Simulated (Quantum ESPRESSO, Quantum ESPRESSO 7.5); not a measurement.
# ordered Ga(1-x)In(x)P in the cubic cell, stepped through the share x of In

Wanted: a table for ordered Ga(1-x)In(x)P in the cubic cell against the share x of In, and what can be fitted to it.

Main program and level: Quantum ESPRESSO 7.5; plane-wave DFT, LDA, GBRV ultrasoft pseudopotentials.

## 1. Set-up

It takes space group F-43m (No. 216, cubic). The conventional cell has a = 5.411 Å, b = 5.411 Å, c = 5.411 Å, α = 90.00°, β = 90.00°, γ = 90.00°. Ga has 4 P at 2.34 Å nearest. Nearest to P lie 4 Ga at 2.34 Å. Farther neighbours are not listed.

Set-up: Conventional cubic cells; the three axes and the atoms relax, the angles stay right. pwcond (ikind = 0) gives the complex bands along [001] at three points across. Fixed occupations.

## 2. Relaxing cell and ions, 0

What the set-up leaves free in this member is relaxed.

Contents of m0.relax.in:

```
&control
  prefix = 'm0.relax'
  outdir = './out'
  pseudo_dir = './pseudo'
  nstep = 60
  forc_conv_thr = 0.0004
  calculation = 'vc-relax'
/
&system
  ibrav = 0
  nat = 8
  ntyp = 2
  ecutwfc = 50
  ecutrho = 250
  occupations = 'fixed'
/
&electrons
  conv_thr = 1e-10
  mixing_beta = 0.6
  electron_maxstep = 120
/
&ions
/
&cell
  cell_dofree = 'xyz'
  press_conv_thr = 0.3
/
ATOMIC_SPECIES
  Ga  69.7230  ga_lda_v1.4.uspp.F.UPF
  P   30.9738  p_lda_v1.5.uspp.F.UPF
CELL_PARAMETERS angstrom
  5.41082000000000 0.00000000000000 0.00000000000000
  0.00000000000000 5.41082000000000 0.00000000000000
  0.00000000000000 0.00000000000000 5.41082000000000
ATOMIC_POSITIONS crystal
  Ga  0.000000000000 0.000000000000 0.000000000000
  Ga  0.500000000000 0.500000000000 0.000000000000
  Ga  0.500000000000 0.000000000000 0.500000000000
  Ga  0.000000000000 0.500000000000 0.500000000000
  P   0.250000000000 0.250000000000 0.250000000000
  P   0.750000000000 0.750000000000 0.250000000000
  P   0.750000000000 0.250000000000 0.750000000000
  P   0.250000000000 0.750000000000 0.750000000000
K_POINTS automatic
  4 4 4 0 0 0
```

Run with:

```
$ OMP_NUM_THREADS=1 mpirun -n 4 pw.x -nk 4 -in m0.relax.in > m0.relax.out
```

The log of the run:

```text
Program PWSCF v.7.5 starts
[citation notice left out]

     Parallel version (MPI & OpenMP), running on       4 processor cores
     Number of MPI processes:                 4
     Threads/MPI process:                     1

     MPI processes distributed on     1 nodes
[...]
Current dimensions of program PWSCF are:
     Max number of different atomic species (ntypx) = 10
     Max number of k-points (npk) =  40000
     Max angular momentum in pseudopotentials (lmaxx) =  4
     Found identity + ( -0.5000 -0.5000  0.0000) symmetry
     This is a supercell, fractional translations are disabled
     Message from routine setup:
     using ibrav=0 with symmetry is DISCOURAGED, use correct ibrav instead

     K-points division:     npool     =       4
     Subspace diagonalization in iterative solution of the eigenvalue problem:
     a serial algorithm will be used

     G-vector sticks info
     --------------------
     sticks:   dense  smooth     PW     G-vecs:    dense   smooth      PW
     Sum        2085    1653    489                71591    50883    8025

     Using Slab Decomposition

     bravais-lattice index     =            0
     lattice parameter (alat)  =      10.2250  a.u.
     unit-cell volume          =    1069.0201 (a.u.)^3
     number of atoms/cell      =            8
     number of atomic types    =            2
     number of electrons       =        96.00
     number of Kohn-Sham states=           48
     kinetic-energy cutoff     =      50.0000  Ry
     charge density cutoff     =     250.0000  Ry
     scf convergence threshold =      1.0E-10
     mixing beta               =       0.6000
     number of iterations used =            8  plain     mixing
     energy convergence thresh.=      1.0E-04
     force convergence thresh. =      4.0E-04
     press convergence thresh. =      3.0E-01
     Exchange-correlation=  SLA  PZ   NOGX NOGC
                           (   1   1   0   0   0   0   0)
     nstep                     =           60

     celldm(1)=  10.224968  celldm(2)=   0.000000  celldm(3)=   0.000000
     celldm(4)=   0.000000  celldm(5)=   0.000000  celldm(6)=   0.000000

     crystal axes: (cart. coord. in units of alat)
               a(1) = (   1.000000   0.000000   0.000000 )
               a(2) = (   0.000000   1.000000   0.000000 )
               a(3) = (   0.000000   0.000000   1.000000 )

     reciprocal axes: (cart. coord. in units 2 pi/alat)
               b(1) = (  1.000000  0.000000  0.000000 )
               b(2) = (  0.000000  1.000000  0.000000 )
               b(3) = (  0.000000  0.000000  1.000000 )

     PseudoPot. # 1 for Ga read from file:
     ./pseudo/ga_lda_v1.4.uspp.F.UPF
     Pseudo is Ultrasoft + core correction, Zval = 19.0
     Generated by new atomic code, or converted to UPF format
     Using radial grid of  871 points,  6 beta functions with:
                l(1) =   0
                l(2) =   0
                l(3) =   1
                l(4) =   1
                l(5) =   2
                l(6) =   2
     Q(r) pseudized with  8 coefficients,  rinner =    1.250   1.250   1.250
                                                       1.250   1.250

     PseudoPot. # 2 for P  read from file:
     ./pseudo/p_lda_v1.5.uspp.F.UPF
     Pseudo is Ultrasoft + core correction, Zval =  5.0
     Generated by new atomic code, or converted to UPF format
     Using radial grid of  903 points,  6 beta functions with:
                l(1) =   0
                l(2) =   0
                l(3) =   1
                l(4) =   1
                l(5) =   2
                l(6) =   2
     Q(r) pseudized with  8 coefficients,  rinner =    1.300   1.300   1.300
                                                       1.300   1.300

     atomic species   valence    mass     pseudopotential
     Ga               19.00    69.72300     Ga( 1.00)
     P                 5.00    30.97380     P ( 1.00)

     24 Sym. Ops. (no inversion) found

   Cartesian axes

     site n.     atom                  positions (alat units)
         1        Ga     tau(   1) = (   0.0000000   0.0000000   0.0000000  )
         2        Ga     tau(   2) = (   0.5000000   0.5000000   0.0000000  )
         3        Ga     tau(   3) = (   0.5000000   0.0000000   0.5000000  )
         4        Ga     tau(   4) = (   0.0000000   0.5000000   0.5000000  )
         5        P      tau(   5) = (   0.2500000   0.2500000   0.2500000  )
         6        P      tau(   6) = (   0.7500000   0.7500000   0.2500000  )
         7        P      tau(   7) = (   0.7500000   0.2500000   0.7500000  )
         8        P      tau(   8) = (   0.2500000   0.7500000   0.7500000  )

     number of k points=    10
                       cart. coord. in units 2pi/alat
        k(    1) = (   0.0000000   0.0000000   0.0000000), wk =   0.0312500
        k(    2) = (   0.0000000   0.0000000   0.2500000), wk =   0.1875000
        k(    3) = (   0.0000000   0.0000000  -0.5000000), wk =   0.0937500
        k(    4) = (   0.0000000   0.2500000   0.2500000), wk =   0.3750000
        k(    5) = (   0.0000000   0.2500000  -0.5000000), wk =   0.3750000
        k(    6) = (   0.0000000  -0.5000000  -0.5000000), wk =   0.0937500
        k(    7) = (   0.2500000   0.2500000   0.2500000), wk =   0.2500000
        k(    8) = (   0.2500000   0.2500000  -0.5000000), wk =   0.3750000
        k(    9) = (   0.2500000  -0.5000000  -0.5000000), wk =   0.1875000
        k(   10) = (  -0.5000000  -0.5000000  -0.5000000), wk =   0.0312500

     Dense  grid:    71591 G-vectors     FFT dimensions: (  54,  54,  54)

     Smooth grid:    50883 G-vectors     FFT dimensions: (  48,  48,  48)

     Estimated max dynamical RAM per process >     135.71 MB

     Estimated total dynamical RAM >     490.39 MB

     Initial potential from superposition of free atoms

     starting charge      91.9994, renormalised to      96.0000
     Starting wfcs are   64 randomized atomic wfcs

     total cpu time spent up to now is        1.7 secs

     per-process dynamical memory:    74.2 Mb

     Self-consistent Calculation

     iteration #  1     ecut=    50.00 Ry     beta= 0.60
     Davidson diagonalization with overlap
     ethr =  1.00E-02,  avg # of iterations =  3.5

     total cpu time spent up to now is        4.0 secs

     total energy              =   -1706.40149998 Ry
     estimated scf accuracy    <      27.15638054 Ry

     iteration #  2     ecut=    50.00 Ry     beta= 0.60
[...]
total energy              =   -1720.73125036 Ry
     estimated scf accuracy    <      16.83617116 Ry

[...]
atom    8 type  2   force =    -0.00000000    0.00000000    0.00000000

     Total force =     0.000000     Total SCF correction =     0.000000
     SCF correction compared to forces is large: reduce conv_thr to get better values

     Computing stress (Cartesian axis) and pressure

          total   stress  (Ry/bohr**3)                   (kbar)     P=        0.18
   0.00000122   0.00000000   0.00000000            0.18        0.00        0.00
   0.00000000   0.00000122   0.00000000            0.00        0.18        0.00
   0.00000000   0.00000000   0.00000122            0.00        0.00        0.18

     Energy error            =      1.3E-04 Ry
     Gradient error          =      3.0E-09 Ry/Bohr
     Cell gradient error     =      1.8E-01 kbar

     number of scf cycles    =   3
     number of bfgs steps    =   2

     enthalpy           old  =   -1722.3835594439 Ry
     enthalpy           new  =   -1722.3836849183 Ry

     CASE: enthalpy          _new < enthalpy          _old

     new trust radius        =       0.0004213564 bohr
     new conv_thr            =            1.0E-12 Ry

     new unit-cell volume =   1056.87469 a.u.^3 (   156.61267 Ang^3 )
     density =      4.27069 g/cm^3

CELL_PARAMETERS (angstrom)
   5.390250706   0.000000000   0.000000000
   0.000000000   5.390250706   0.000000000
   0.000000000   0.000000000   5.390250706

ATOMIC_POSITIONS (crystal)
Ga               0.0000000000        0.0000000000        0.0000000000
Ga               0.5000000000        0.5000000000        0.0000000000
Ga               0.5000000000        0.0000000000        0.5000000000
Ga               0.0000000000        0.5000000000        0.5000000000
P                0.2500000007        0.2500000007        0.2500000007
P                0.7499999993        0.7499999993        0.2500000007
P                0.7499999993        0.2500000007        0.7499999993
P                0.2500000007        0.7499999993        0.7499999993

[...]
NEW-OLD atomic charge density approx. for the potential
     New effective cutoffs (rho, wfc):  251.88   50.37

     total cpu time spent up to now is       82.7 secs

     per-process dynamical memory:    90.7 Mb

[...]
!    total energy              =   -1722.38368503 Ry
[...]
Total force =     0.000000     Total SCF correction =     0.000000
[...]
Self-consistent Calculation

     iteration #  1     ecut=    50.00 Ry     beta= 0.60
     Davidson diagonalization with overlap
     ethr =  1.00E-06,  avg # of iterations = 13.8

     total cpu time spent up to now is      105.5 secs

     total energy              =   -1703.46832211 Ry
     estimated scf accuracy    <      30.97514263 Ry

[...]
iteration # 20     ecut=    50.00 Ry     beta= 0.60
[...]
End of self-consistent calculation

          k = 0.0000 0.0000 0.0000 (  6355 PWs)   bands (ev):

   -85.8150 -85.8150 -85.8150 -85.8150 -85.8150 -85.8150 -85.8150 -85.8150
   -85.8150 -85.8149 -85.8149 -85.8149  -6.8722  -6.8722  -6.8722  -6.7434
    -6.7434  -6.7434  -6.6741  -6.6741  -6.6741  -6.6701  -6.6701  -6.6701
    -6.6701  -6.6701  -6.6701  -6.6322  -6.6322  -6.6078  -6.6078  -6.6078
    -4.8512  -1.6817  -1.6817  -1.6817   0.9159   0.9159   0.9159   5.1033
     5.1033   5.1033   5.1033   5.1033   5.1033   7.9299   7.9299   7.9299

          k = 0.0000 0.0000 0.2510 (  6319 PWs)   bands (ev):

   -85.8151 -85.8151 -85.8151 -85.8150 -85.8150 -85.8149 -85.8149 -85.8149
   -85.8149 -85.8148 -85.8148 -85.8148  -6.8623  -6.8623  -6.8575  -6.7687
    -6.7331  -6.7331  -6.6846  -6.6846  -6.6814  -6.6814  -6.6761  -6.6761
    -6.6671  -6.6609  -6.6609  -6.6370  -6.6287  -6.6138  -6.6138  -6.6114
    -4.5684  -2.5696  -1.6286  -1.6286   1.0170   1.0170   2.1073   4.5873
     4.5873   4.6533   4.6533   5.3749   5.3749   6.3540   7.2349   7.2349

          k = 0.0000 0.0000-0.5019 (  6382 PWs)   bands (ev):

   -85.8151 -85.8151 -85.8151 -85.8151 -85.8150 -85.8150 -85.8150 -85.8150
   -85.8149 -85.8149 -85.8149 -85.8149  -6.8506  -6.8506  -6.8179  -6.8179
    -6.7077  -6.7077  -6.7077  -6.7077  -6.7008  -6.7008  -6.6767  -6.6767
    -6.6511  -6.6511  -6.6501  -6.6501  -6.6226  -6.6226  -6.6200  -6.6200
    -3.7627  -3.7627  -1.5733  -1.5733   1.1339   1.1339   4.1501   4.1501
     4.1740   4.1740   4.2928   4.2928   6.1466   6.1466   6.1466   6.1466

          k = 0.0000 0.2510 0.2510 (  6298 PWs)   bands (ev):

   -85.8150 -85.8150 -85.8150 -85.8149 -85.8149 -85.8149 -85.8149 -85.8149
   -85.8149 -85.8149 -85.8148 -85.8148  -6.8546  -6.8501  -6.8501  -6.7807
    -6.7320  -6.7275  -6.6942  -6.6942  -6.6925  -6.6843  -6.6843  -6.6802
    -6.6575  -6.6575  -6.6548  -6.6356  -6.6292  -6.6186  -6.6156  -6.6156
    -4.2955  -2.4054  -2.4054  -1.7164   1.1374   1.9262   1.9262   3.7608
     4.6877   4.6877   5.0808   5.2906   5.2906   5.5520   6.4838   7.6450

          k = 0.0000 0.2510-0.5019 (  6304 PWs)   bands (ev):

   -85.8150 -85.8150 -85.8150 -85.8150 -85.8149 -85.8149 -85.8149 -85.8149
   -85.8149 -85.8149 -85.8149 -85.8149  -6.8436  -6.8436  -6.8177  -6.8177
    -6.7136  -6.7136  -6.7091  -6.7091  -6.7054  -6.7054  -6.6856  -6.6856
    -6.6449  -6.6449  -6.6447  -6.6447  -6.6250  -6.6250  -6.6222  -6.6221
    -3.5222  -3.5222  -2.0256  -2.0256   1.4907   1.4907   3.4606   3.4606
     3.8359   3.8359   5.3818   5.3818   5.4707   5.4707   6.5836   6.5836

          k = 0.0000-0.5019-0.5019 (  6256 PWs)   bands (ev):

   -85.8150 -85.8150 -85.8150 -85.8150 -85.8149 -85.8149 -85.8149 -85.8149
   -85.8148 -85.8148 -85.8148 -85.8148  -6.8273  -6.8273  -6.8273  -6.8273
    -6.7114  -6.7114  -6.7114  -6.7114  -6.7056  -6.7056  -6.7056  -6.7056
    -6.6341  -6.6341  -6.6341  -6.6341  -6.6307  -6.6307  -6.6307  -6.6307
    -2.8650  -2.8650  -2.8650  -2.8650   2.3511   2.3511   2.3511   2.3511
     4.3327   4.3327   4.3327   4.3327   6.6578   6.6578   6.6578   6.6578

[...]
highest occupied level (ev):     7.9299

!    total energy              =   -1722.38355505 Ry
     estimated scf accuracy    <          2.2E-13 Ry

     The total energy is the sum of the following terms:
     one-electron contribution =   -1572.45806459 Ry
     hartree contribution      =     819.77765827 Ry
     xc contribution           =    -214.90001416 Ry
     ewald contribution        =    -754.80313456 Ry

     convergence has been achieved in  20 iterations

     Forces acting on atoms (cartesian axes, Ry/au):

     atom    1 type  1   force =     0.00000000    0.00000000    0.00000000
     atom    2 type  1   force =     0.00000000    0.00000000    0.00000000
     atom    3 type  1   force =     0.00000000    0.00000000    0.00000000
     atom    4 type  1   force =     0.00000000    0.00000000    0.00000000
     atom    5 type  2   force =     0.00000001    0.00000001    0.00000001
     atom    6 type  2   force =    -0.00000001   -0.00000001    0.00000001
     atom    7 type  2   force =    -0.00000001    0.00000001   -0.00000001
     atom    8 type  2   force =     0.00000001   -0.00000001   -0.00000001

     Total force =     0.000000     Total SCF correction =     0.000000
     SCF correction compared to forces is large: reduce conv_thr to get better values

     Computing stress (Cartesian axis) and pressure

          total   stress  (Ry/bohr**3)                   (kbar)     P=       -0.19
  -0.00000126   0.00000000   0.00000000           -0.19        0.00        0.00
   0.00000000  -0.00000126   0.00000000            0.00       -0.19        0.00
   0.00000000   0.00000000  -0.00000126            0.00        0.00       -0.19

[...]
=------------------------------------------------------------------------------=
   JOB DONE.
=------------------------------------------------------------------------------=
```

Elapsed: 2.5 min, on 4 MPI ranks of Arm Neoverse V1, shared host; peak memory 0.65 GiB.

The steps of the relaxation:

| step | energy less that of the first step (eV) | largest force (eV/Å) | volume (Å³) |
| --- | --- | --- | --- |
| 1 | 0.0000 | 0.0000 | 158.41 |
| 2 | -0.0041 | 0.0000 | 157.58 |
| 3 | -0.0058 | 0.0000 | 156.58 |
| 4 | -0.0058 | 0.0000 | 156.61 |
| 5 | -0.0041 | 0.0000 | 156.61 |

| conventional cell, symmetrised | before | after | change |
| --- | --- | --- | --- |
| a (Å) | 5.411 | 5.390 | -0.4 % |
| b (Å) | 5.411 | 5.390 | -0.4 % |
| c (Å) | 5.411 | 5.390 | -0.4 % |
| volume (Å³/atom) | 19.80 | 19.58 | -1.1 % |

 The last row is no step: it is a fresh SCF in the final cell with a new plane-wave basis, +2 meV from the row before.

This step gave:

* free energy: -23434.2221 eV
* valence top, on the run's zero: 7.930 eV

(Part 1 of 7 ends here.)

[Logs are printed without paths, hosts, clocks, repeated set-up lines and the standing remarks that a program may print on its own settings, such as how far it seeks lower states.]

[Hosts, paths, dates, database ids (printed as entryN), source tags and the programs' standing remarks are cut or masked in the printed files.]

[Maps of the electrostatic potential energy from the unnamed code leave out the sawtooth potential of an applied field or a dipole correction, so their vacuum need not be flat; planar profiles and work functions include it.]
